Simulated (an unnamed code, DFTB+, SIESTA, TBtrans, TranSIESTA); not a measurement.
**Transport through 1,7-heptanediamine between two Ag chains**

Which level of theory is enough for the transmission of 1,7-heptanediamine between two Ag chains? The current runs along the third cell vector; the first and last atoms are layers of the leads.

Calculated with SIESTA 5.4.2, TranSIESTA 5.4.2, TBtrans 5.4.2, the unnamed code and DFTB+ 25.1; PBE, numerical atomic orbitals (DZP), PseudoDojo norm-conserving files converted to PSML; other levels are named step by step, in the first sound run; inputs show where later runs differ.

Report form: the programs' logs are mostly left out.

### 1. The starting structure

The cell holds 37 atoms: 10 Ag, 18 H, 2 N and 7 C. Cell: a = 11.091 Å, b = 12.077 Å, c = 36.204 Å, α = 90.0°, β = 90.0°, γ = 90.0°. Regions: left electrode layer, 3 atoms (3 Ag); scattering region, 31 atoms (4 Ag, 18 H, 2 N and 7 C); right electrode layer, 3 atoms (3 Ag). Vacuum lies along a and b. The structure's axis is c.

As a file:

```xyz
37
Lattice="11.0907 0.0000 0.0000 0.0000 12.0766 0.0000 0.0000 0.0000 36.2039" Properties=species:S:1:pos:R:3
Ag    5.5453    6.0383    1.3300
Ag    5.5453    6.0383    3.9900
Ag    5.5453    6.0383    6.6500
Ag    5.5453    6.0383    9.3100
Ag    5.5453    6.0383   11.9700
H     6.7785    4.2487   12.2944
H     5.4729    3.7117   13.1114
N     6.2105    4.4149   13.1241
H     7.4936    3.2500   14.2993
H     7.8387    4.9855   14.3026
C     7.0329    4.2438   14.3158
C     6.1842    4.4121   15.5750
H     5.7163    5.4047   15.5773
H     5.3731    3.6729   15.5788
H     7.8407    4.9842   16.8388
C     7.0305    4.2448   16.8388
H     7.4980    3.2526   16.8390
H     5.3739    3.6731   18.1020
C     6.1842    4.4124   18.1020
H     5.7167    5.4046   18.1020
H     7.4980    3.2526   19.3650
C     7.0305    4.2448   19.3651
H     7.8407    4.9841   19.3651
H     5.3731    3.6729   20.6251
H     5.7162    5.4047   20.6266
C     6.1842    4.4121   20.6290
C     7.0329    4.2438   21.8881
H     7.8387    4.9855   21.9013
H     7.4936    3.2500   21.9047
N     6.2105    4.4149   23.0798
H     5.4729    3.7117   23.0925
H     6.7785    4.2487   23.9095
Ag    5.5453    6.0383   24.2339
Ag    5.5453    6.0383   26.8939
Ag    5.5453    6.0383   29.5539
Ag    5.5453    6.0383   32.2139
Ag    5.5453    6.0383   34.8739
```

### 2. Bulk run of the lead

The half-infinite leads enter through self-energies, which come from the Hamiltonian of one bulk principal layer. This run also gives the lead's Fermi level, to which the junction is matched.

Input file ELEC.fdf:

```
SystemLabel ELEC
NumberOfAtoms 3
NumberOfSpecies 4
%block ChemicalSpeciesLabel
  1 47 Ag
  2 1 H
  3 7 N
  4 6 C
%endblock ChemicalSpeciesLabel
LatticeConstant 1.0 Ang
%block LatticeVectors
  11.090681 0.000000 0.000000
  0.000000 12.076592 0.000000
  0.000000 0.000000 7.980000
%endblock LatticeVectors
AtomicCoordinatesFormat Ang
%block AtomicCoordinatesAndAtomicSpecies
  5.545340 6.038296 1.330000 1
  5.545340 6.038296 3.990000 1
  5.545340 6.038296 6.650000 1
%endblock AtomicCoordinatesAndAtomicSpecies
XC.Functional GGA
XC.Authors PBE
PAO.BasisSize DZP
PAO.EnergyShift 0.01 Ry
PAO.SplitNorm 0.15
Mesh.Cutoff 300 Ry
ElectronicTemperature 300 K
Spin non-polarized
MaxSCFIterations 200
SCF.MustConverge true
SCF.DM.Tolerance 0.0001
SCF.H.Tolerance 0.001 eV
SCF.Mixer.Method Pulay
SCF.Mixer.Weight 0.1
SCF.Mixer.History 10
WriteMullikenPop 1
%block kgrid.MonkhorstPack
  1 0 0 0.0
  0 1 0 0.0
  0 0 38 0.0
%endblock kgrid.MonkhorstPack
Diag.ParallelOverK true
TS.HS.Save true
TS.DE.Save true
```

Command:

```console
$ OMP_NUM_THREADS=1 mpirun -n 2 siesta ELEC.fdf > dzp.lead.out
```

This step gave:

* free energy: -12644.3607 eV
* Fermi energy: -4.188 eV
* orbitals: 57
* largest coupling past the next principal layer: 0 eV

SIESTA lists orbital radii in bohr. The longest on the lead's atoms, 6.90 bohr, is 3.65 Å, so two such orbitals overlap up to 7.30 Å; the nearest atoms of layers two apart are 10.64 Å apart. The projectors of the pseudopotentials let the Hamiltonian reach a little farther than the overlap.

The open system couples each principal layer to its neighbours alone. The stored Hamiltonian has no element past the next layer.

### 3. Self-consistent junction, 0 V

This step: PBE, numerical atomic orbitals (DZP), PseudoDojo norm-conserving files converted to PSML; open system by non-equilibrium Green functions (TranSIESTA 5.4.2).

The scattering region is made self-consistent with the leads attached; the density comes from a contour in the complex plane, and the charge is free to flow in or out.

Input file DEV.fdf:

```
SystemLabel DEV
NumberOfAtoms 37
NumberOfSpecies 4
%block ChemicalSpeciesLabel
  1 47 Ag
  2 1 H
  3 7 N
  4 6 C
%endblock ChemicalSpeciesLabel
LatticeConstant 1.0 Ang
%block LatticeVectors
  11.090681 0.000000 0.000000
  0.000000 12.076592 0.000000
  0.000000 0.000000 36.203921
%endblock LatticeVectors
AtomicCoordinatesFormat Ang
%block AtomicCoordinatesAndAtomicSpecies
  5.545340 6.038296 1.330000 1
  5.545340 6.038296 3.990000 1
  5.545340 6.038296 6.650000 1
  5.545340 6.038296 9.310000 1
  5.545340 6.038296 11.970000 1
  6.778488 4.248689 12.294445 2
  5.472885 3.711703 13.111410 2
  6.210537 4.414883 13.124142 3
  7.493629 3.250004 14.299252 2
  7.838702 4.985527 14.302644 2
  7.032924 4.243836 14.315846 4
  6.184202 4.412084 15.574966 4
  5.716254 5.404706 15.577282 2
  5.373071 3.672938 15.578782 2
  7.840681 4.984150 16.838829 2
  7.030514 4.244783 16.838831 4
  7.498026 3.252577 16.838953 2
  5.373927 3.673132 18.101959 2
  6.184176 4.412373 18.101960 4
  5.716746 5.404585 18.101960 2
  7.498025 3.252576 19.364966 2
  7.030512 4.244781 19.365090 4
  7.840678 4.984149 19.365094 2
  5.373069 3.672930 20.625136 2
  5.716246 5.404698 20.626638 2
  6.184198 4.412078 20.628954 4
  7.032919 4.243832 21.888075 4
  7.838698 4.985522 21.901276 2
  7.493623 3.250000 21.904671 2
  6.210531 4.414881 23.079778 3
  5.472876 3.711704 23.092508 2
  6.778481 4.248685 23.909476 2
  5.545340 6.038296 24.233921 1
  5.545340 6.038296 26.893921 1
  5.545340 6.038296 29.553921 1
  5.545340 6.038296 32.213921 1
  5.545340 6.038296 34.873921 1
%endblock AtomicCoordinatesAndAtomicSpecies
XC.Functional GGA
XC.Authors PBE
PAO.BasisSize DZP
PAO.EnergyShift 0.01 Ry
PAO.SplitNorm 0.15
Mesh.Cutoff 300 Ry
ElectronicTemperature 300 K
Spin non-polarized
MaxSCFIterations 200
SCF.MustConverge true
SCF.DM.Tolerance 0.002
SCF.H.Tolerance 0.03 eV
TS.SCF.DM.Tolerance 0.0001
TS.SCF.H.Tolerance 2.205e-04 Ry
SCF.Mixer.Method Pulay
SCF.Mixer.Weight 0.1
SCF.Mixer.History 10
WriteMullikenPop 1
%block kgrid.MonkhorstPack
  1 0 0 0.0
  0 1 0 0.0
  0 0 5 0.0
%endblock kgrid.MonkhorstPack
%block TS.Elecs
  Left
  Right
%endblock TS.Elecs
%block TS.Elec.Left
  HS ELEC.TSHS
  DM-init bulk
  chemical-potential Left
  semi-inf-direction -A3
  electrode-position 1
  bulk true
  Eta 0.0001 eV
  Out-of-core true
  tbt.Out-of-core false
%endblock TS.Elec.Left
%block TS.Elec.Right
  HS ELEC.TSHS
  DM-init bulk
  chemical-potential Right
  semi-inf-direction +A3
  electrode-position end -1
  bulk true
  Eta 0.0001 eV
  Out-of-core true
  tbt.Out-of-core false
%endblock TS.Elec.Right
%block TS.ChemPots
  Left
  Right
%endblock TS.ChemPots
%block TS.ChemPot.Left
  mu V/2
  contour.eq
    begin
      C-Left
      T-Left
    end
%endblock TS.ChemPot.Left
%block TS.Contour.C-Left
  part circle
  from -110.0 eV + V/2 to -10 kT + V/2
  points 40
  method g-legendre
%endblock TS.Contour.C-Left
%block TS.Contour.T-Left
  part tail
  from prev to inf
  points 10
  method g-fermi
%endblock TS.Contour.T-Left
%block TS.ChemPot.Right
  mu -V/2
  contour.eq
    begin
      C-Right
      T-Right
    end
%endblock TS.ChemPot.Right
%block TS.Contour.C-Right
  part circle
  from -110.0 eV - V/2 to -10 kT - V/2
  points 40
  method g-legendre
%endblock TS.Contour.C-Right
%block TS.Contour.T-Right
  part tail
  from prev to inf
  points 10
  method g-fermi
%endblock TS.Contour.T-Right
TS.Elecs.Neglect.Principal true
TS.Contours.Eq.Pole 2.5 eV
%block TS.Contours.nEq
  neq
%endblock TS.Contours.nEq
%block TS.Contour.nEq.neq
  part line
  from -|V|/2 - 5 kT to |V|/2 + 5 kT
  delta 0.02 eV
  method mid-rule
%endblock TS.Contour.nEq.neq
SaveElectrostaticPotential true
DM.UseSaveDM true
SolutionMethod transiesta
TS.Voltage 0 eV
TS.SCF.dQ.Converge false
TS.Contours.nEq.Eta 0.005 eV
```

Command:

```console
$ OMP_NUM_THREADS=1 mpirun -n 2 siesta DEV.fdf > dzp.scf0.out
```

Numbers from this step:

```
orbitals                         : 397
excess charge of the open region : -0.235 e
```

The open region is not held to a fixed charge; it ends 0.23 electron under neutrality, which is much: levels can be shifted. The largest force on an atom between the electrode layers and over 3 Å from them is 2.0 eV/Å, so this geometry lies well off its minimum at this level.

### 4. T(E) at 0 V, case PBE, DZP

This step: PBE, numerical atomic orbitals (DZP), PseudoDojo norm-conserving files converted to PSML; open system by non-equilibrium Green functions (TBtrans 5.4.2).

With the Hamiltonian fixed, the transmission follows on an energy grid along the real axis; no further self-consistency is needed.

Input file TBT.fdf:

```
TS.Voltage 0 eV
%block TBT.k
  1 0 0 0.0
  0 1 0 0.0
  0 0 1 0.0
%endblock TBT.k
%block TBT.Contour.line
  from -2.0125 eV to 2.0125 eV
  delta 0.025 eV
  method mid-rule
%endblock TBT.Contour.line
TBT.T.Bulk true
TBT.DOS.Gf true
TBT.T.Eig 3
TBT.Elecs.Eta 0.0001 eV
TBT.DOS.A true
TBT.Current.Orb true
%include DEV.fdf
```

Command:

```console
$ OMP_NUM_THREADS=1 mpirun -n 2 tbtrans TBT.fdf > dzp.tbt0.out
```

Numbers from this step:

| Item | Value |
| --- | --- |
| transmission at the Fermi level | 4.95e-6 |
| open channels of the lead | 0.9997 |
| conductance | 4.95e-6 G₀ |
| thermopower | 7.497 μV/K |

One spin; set to 0 where a lead has no channel. Table of transmission by energy, zero at the Fermi level:

```tsv
energy (eV)	transmission
-2.000	4.7e-6
-1.900	3.2e-6
-1.800	2.2e-6
-1.700	1.4e-6
-1.600	7.9e-7
-1.500	2.7e-7
-1.400	0
-1.300	0
-1.200	0
-1.100	1.8e-5
-1.075	2.3e-5
-1.000	1.2e-5
-0.900	8.5e-6
-0.800	7.4e-6
-0.700	6.9e-6
-0.600	6.7e-6
-0.500	6.6e-6
-0.400	6.4e-6
-0.300	6.2e-6
-0.200	5.9e-6
-0.100	5.4e-6
0.000	5.0e-6
0.100	4.4e-6
0.200	3.9e-6
0.300	3.4e-6
0.400	2.9e-6
0.500	2.4e-6
0.600	2.0e-6
0.700	1.7e-6
0.800	1.4e-6
0.900	1.2e-6
1.000	9.9e-7
1.100	8.4e-7
1.200	7.2e-7
1.300	6.4e-7
1.400	5.9e-7
1.500	5.7e-7
1.600	5.9e-7
1.700	6.7e-7
1.800	8.1e-7
1.900	1.1e-6
2.000	1.5e-6
```

Mulliken DOS an atom, one spin over height of the atomic layer and energy from the Fermi level.

log10 of the mean of each cell in states/eV. Values, 12 rows by 13 columns:
```
-1.0 -1.1 -2.1 -2.8 -2.9 -3.9 -4.7 -3.9 -2.9 -2.8 -2.1 -1.1 -1.0
-1.0 -1.1 -2.1 -2.8 -3.2 -3.9 -4.8 -3.9 -3.2 -2.8 -2.1 -1.1 -1.0
-1.1 -1.1 -2.0 -2.8 -3.4 -3.9 -4.7 -3.9 -3.4 -2.8 -2.0 -1.1 -1.1
-1.2 -1.1 -2.0 -2.7 -3.6 -3.9 -4.6 -3.9 -3.6 -2.7 -2.0 -1.1 -1.2
-1.2 -1.0 -1.9 -2.7 -3.8 -3.9 -4.5 -3.9 -3.8 -2.7 -1.9 -1.0 -1.2
-1.1 -0.9 -1.9 -2.6 -4.0 -3.9 -4.4 -3.9 -4.0 -2.6 -1.9 -0.9 -1.1
-0.8 -0.9 -1.8 -2.6 -4.1 -3.9 -4.3 -3.9 -4.1 -2.6 -1.8 -0.9 -0.8
-0.5 -0.9 -1.8 -2.5 -4.1 -3.9 -4.3 -3.9 -4.1 -2.5 -1.8 -0.9 -0.5
-0.1 -0.9 -1.7 -2.5 -4.0 -3.9 -4.2 -3.9 -4.0 -2.5 -1.7 -0.9 -0.1
-0.2 -1.2 -1.9 -2.7 -4.2 -4.1 -4.4 -4.1 -4.2 -2.7 -1.9 -1.2 -0.2
-0.4 -1.6 -2.8 -3.4 -4.4 -4.8 -4.9 -4.8 -4.4 -3.4 -2.8 -1.6 -0.4
 0.3 -0.8 -2.1 -2.8 -3.6 -4.1 -4.5 -4.1 -3.6 -2.8 -2.1 -0.8  0.3
```
Columns: height of the atomic layer (Å) from 9.31 to 26.9 (not evenly spaced); rows upwards: energy from the Fermi level (eV) from -2 to 2.

One spin. Table of open channels of the lead by energy, zero at the Fermi level:

energy (eV), open channels of the lead and a bar:
```
   -2.000       3.00 ##############################
   -1.900       3.00 ##############################
   -1.800       3.00 ##############################
   -1.700       3.00 ##############################
   -1.600       1.00 ##########
   -1.500       1.00 ##########
   -1.400       0.00 
   -1.300       0.00 
   -1.200       0.00 
   -1.100       0.99 ##########
   -1.000       1.00 ##########
   -0.900       1.00 ##########
   -0.800       1.00 ##########
   -0.700       1.00 ##########
   -0.600       1.00 ##########
   -0.500       1.00 ##########
   -0.400       1.00 ##########
   -0.300       1.00 ##########
   -0.200       1.00 ##########
   -0.100       1.00 ##########
    0.000       1.00 ##########
    0.100       1.00 ##########
    0.200       1.00 ##########
    0.300       1.00 ##########
    0.400       1.00 ##########
    0.500       1.00 ##########
    0.600       1.00 ##########
    0.700       1.00 ##########
    0.800       1.00 ##########
    0.900       1.00 ##########
    1.000       1.00 ##########
    1.100       1.00 ##########
    1.200       1.00 ##########
    1.300       1.00 ##########
    1.400       1.00 ##########
    1.500       1.00 ##########
    1.600       1.00 ##########
    1.700       1.00 ##########
    1.800       1.00 ##########
    1.900       1.00 ##########
    2.000       1.00 ##########
```

The density of states, device has structure finer than the step of the table below, so its rows give means over 0.2 eV, whole bins alone (the curve runs from -2 to 2 eV). Peaks (eV: height): -1.07: 4.87.

One spin; device region. Density of states, device against energy, zero at the Fermi level; means over each step:

energy (eV), density of states, device (states/eV) and a bar:
```
     -1.8       4.74 ##############################
     -1.6       1.95 ############
     -1.4       0.10 
     -1.2       0.28 #
     -1.0       3.35 #####################
     -0.8       1.85 ###########
     -0.6       1.35 ########
     -0.4       1.06 ######
     -0.2       0.87 #####
      0.0       0.74 ####
      0.2       0.66 ####
      0.4       0.60 ###
      0.6       0.57 ###
      0.8       0.55 ###
      1.0       0.54 ###
      1.2       0.53 ###
      1.4       0.53 ###
      1.6       0.54 ###
      1.8       0.55 ###
```

Eigenchannel transmission against energy, zero at the Fermi level:

```tsv
energy (eV)	channel 1	channel 2	channel 3
-2.000	4.6e-6	1.4e-8	5.7e-9
-1.900	3.2e-6	1.5e-8	3.4e-9
-1.800	2.2e-6	1.4e-8	1.9e-9
-1.700	1.4e-6	9.3e-9	7.3e-10
-1.600	7.9e-7	3.9e-15	2.3e-16
-1.500	2.7e-7	6.4e-17	7.6e-18
-1.400	1.8e-14	1.0e-17	5.6e-18
-1.300	3.5e-15	5.9e-18	2.6e-18
-1.200	4.8e-14	1.7e-18	1.1e-18
-1.100	1.8e-5	1.7e-18	1.1e-18
-1.000	1.2e-5	1.1e-18	1.1e-18
-0.900	8.5e-6	1.7e-18	1.3e-18
-0.800	7.4e-6	1.1e-18	8.7e-19
-0.700	6.9e-6	1.3e-18	1.1e-18
-0.600	6.7e-6	1.5e-18	6.5e-19
-0.500	6.6e-6	1.1e-18	8.7e-19
-0.400	6.4e-6	8.7e-19	8.7e-19
-0.300	6.2e-6	8.7e-19	8.7e-19
-0.200	5.9e-6	1.5e-18	1.1e-18
-0.100	5.4e-6	1.1e-18	8.7e-19
0.000	5.0e-6	1.3e-18	1.3e-18
0.100	4.4e-6	1.3e-18	1.1e-18
0.200	3.9e-6	1.1e-18	8.7e-19
0.300	3.4e-6	1.1e-18	1.1e-18
0.400	2.9e-6	8.7e-19	8.7e-19
0.500	2.4e-6	1.5e-18	8.7e-19
0.600	2.0e-6	1.1e-18	8.7e-19
0.700	1.7e-6	1.1e-18	8.7e-19
0.800	1.4e-6	1.1e-18	8.7e-19
0.900	1.2e-6	1.5e-18	1.1e-18
1.000	9.9e-7	1.1e-18	1.1e-18
1.100	8.4e-7	1.3e-18	6.5e-19
1.200	7.2e-7	8.7e-19	6.5e-19
1.300	6.4e-7	1.3e-18	1.1e-18
1.400	5.9e-7	1.1e-18	1.1e-18
1.500	5.7e-7	2.0e-18	1.3e-18
1.600	5.9e-7	4.3e-18	1.3e-18
1.700	6.7e-7	8.5e-18	1.1e-18
1.800	8.1e-7	1.5e-17	1.7e-18
1.900	1.1e-6	2.7e-17	1.3e-18
2.000	1.5e-6	4.7e-17	1.7e-18
```

The conductance is 4.9e-6 G0. At the Fermi level one eigenchannel carries it, with T = 5.0e-6. The thermopower is positive, since T(E) falls through the Fermi level. By hand: With G0 = 2e²/h = 77.48 µS, G = 4.9e-6 × 77.48 µS = 3.8e-4 µS, a resistance of 2.61 GΩ. Mott's formula S = −(π²k²T/3e) d ln T/dE has the factor 7.33 µV/K × eV at 300 K; T(−0.05 eV) = 5.20e-6 and T(+0.05 eV) = 4.69e-6 give a slope of -1.03 per eV and S ≈ 7.55 µV/K, against 7.50 from the full integral.

### 5. The same cell by plane waves

This step: PBE, plane waves with PAW; transmission by layers (unnamed code).

Plane waves have no basis tied to the atoms, so this run checks the orbital bases from outside. It uses PAW potentials and a periodic cell whose end atoms stand for the leads. Level: PBE, plane waves with PAW; transmission by layers.

Input file input.yaml:

```yaml
crystal:
  lattice:
    - [11.0906808557, 0.0, 0.0]
    - [0.0, 12.0765917155, 0.0]
    - [0.0, 0.0, 36.2039205252]
  atoms:
    - { symbol: Ag, position: [0.5, 0.5, 0.0367363529] }
    - { symbol: Ag, position: [0.5, 0.5, 0.1102090586] }
    - { symbol: Ag, position: [0.5, 0.5, 0.1836817644] }
    - { symbol: Ag, position: [0.5, 0.5, 0.2571544701] }
    - { symbol: Ag, position: [0.5, 0.5, 0.3306271759] }
    - { symbol: H, position: [0.61118775, 0.351811956, 0.33958877] }
    - { symbol: H, position: [0.493466968, 0.307346863, 0.3621544271] }
    - { symbol: "N", position: [0.559977969, 0.365573597, 0.3625061081] }
    - { symbol: H, position: [0.675668942, 0.269116036, 0.3949641751] }
    - { symbol: H, position: [0.706782799, 0.412825658, 0.3950578809] }
    - { symbol: C, position: [0.634129185, 0.351410109, 0.395422521] }
    - { symbol: C, position: [0.557603462, 0.365341817, 0.4302010794] }
    - { symbol: H, position: [0.515410515, 0.4475357, 0.4302650624] }
    - { symbol: H, position: [0.484467171, 0.304136994, 0.4303064977] }
    - { symbol: H, position: [0.706961183, 0.412711651, 0.4651106612] }
    - { symbol: C, position: [0.633911822, 0.351488472, 0.4651107009] }
    - { symbol: H, position: [0.676065445, 0.269329059, 0.4651140734] }
    - { symbol: H, position: [0.484544415, 0.304153015, 0.4999999687] }
    - { symbol: C, position: [0.557601152, 0.365365712, 0.4999999915] }
    - { symbol: H, position: [0.515454921, 0.447525702, 0.500000002] }
    - { symbol: H, position: [0.676065363, 0.269328937, 0.5348858881] }
    - { symbol: C, position: [0.633911652, 0.351488315, 0.5348893055] }
    - { symbol: H, position: [0.706960935, 0.412711574, 0.5348894213] }
    - { symbol: H, position: [0.484467035, 0.304136281, 0.5696934461] }
    - { symbol: H, position: [0.515409821, 0.447535069, 0.5697349215] }
    - { symbol: C, position: [0.557603101, 0.365341333, 0.5697989045] }
    - { symbol: C, position: [0.634128726, 0.351409758, 0.6045774921] }
    - { symbol: H, position: [0.706782385, 0.412825256, 0.6049421106] }
    - { symbol: H, position: [0.675668416, 0.269115664, 0.6050358925] }
    - { symbol: "N", position: [0.559977459, 0.365573422, 0.6374938836] }
    - { symbol: H, position: [0.49346617, 0.307346943, 0.6378455175] }
    - { symbol: H, position: [0.611187051, 0.351811593, 0.660411243] }
    - { symbol: Ag, position: [0.5, 0.5, 0.6693728241] }
    - { symbol: Ag, position: [0.5, 0.5, 0.7428455299] }
    - { symbol: Ag, position: [0.5, 0.5, 0.8163182356] }
    - { symbol: Ag, position: [0.5, 0.5, 0.8897909414] }
    - { symbol: Ag, position: [0.5, 0.5, 0.9632636471] }
kpoints:
  mp_grid: { grid: [1, 1, 3] }
hamiltonian:
  xc: pbe
scf:
  occupations: { method: fermi_dirac, width: 0.05 }
output:
  transmission:
    leads: [[0, 1]]
    e_range: [-2.0, 2.0]
    de: 0.05
    kmesh: [1, 1]
    reduced_basis: true
  write_potential: true
  write_density: true
  volumetric_format: npy
```

Command:

```console
$ dft run input.yaml --threads 2 --pin off --max-ram 4096MiB --backend cpu --events-out ev --progress --plain --runs-dir out
```

It took 4.1 s on 2 threads; peak memory 0.49 GiB.

The input was rejected at the start.

The program's message: “Error: memory limit exceeded: the `transmission` phase of `transmission` needs 5.79 GiB against the run's memory maximum of 4.00 GiB; largest carriers: transmission 4.99 GiB, source scf tables 0.49 Gi …”

(Continued in part 2 of 3.)

[Logs are printed without paths, hosts, clocks, repeated set-up lines and the standing remarks that a program may print on its own settings, such as how far it seeks lower states.]

[Hosts, paths, dates, database ids (printed as entryN), source tags and the programs' standing remarks are cut or masked in the printed files.]
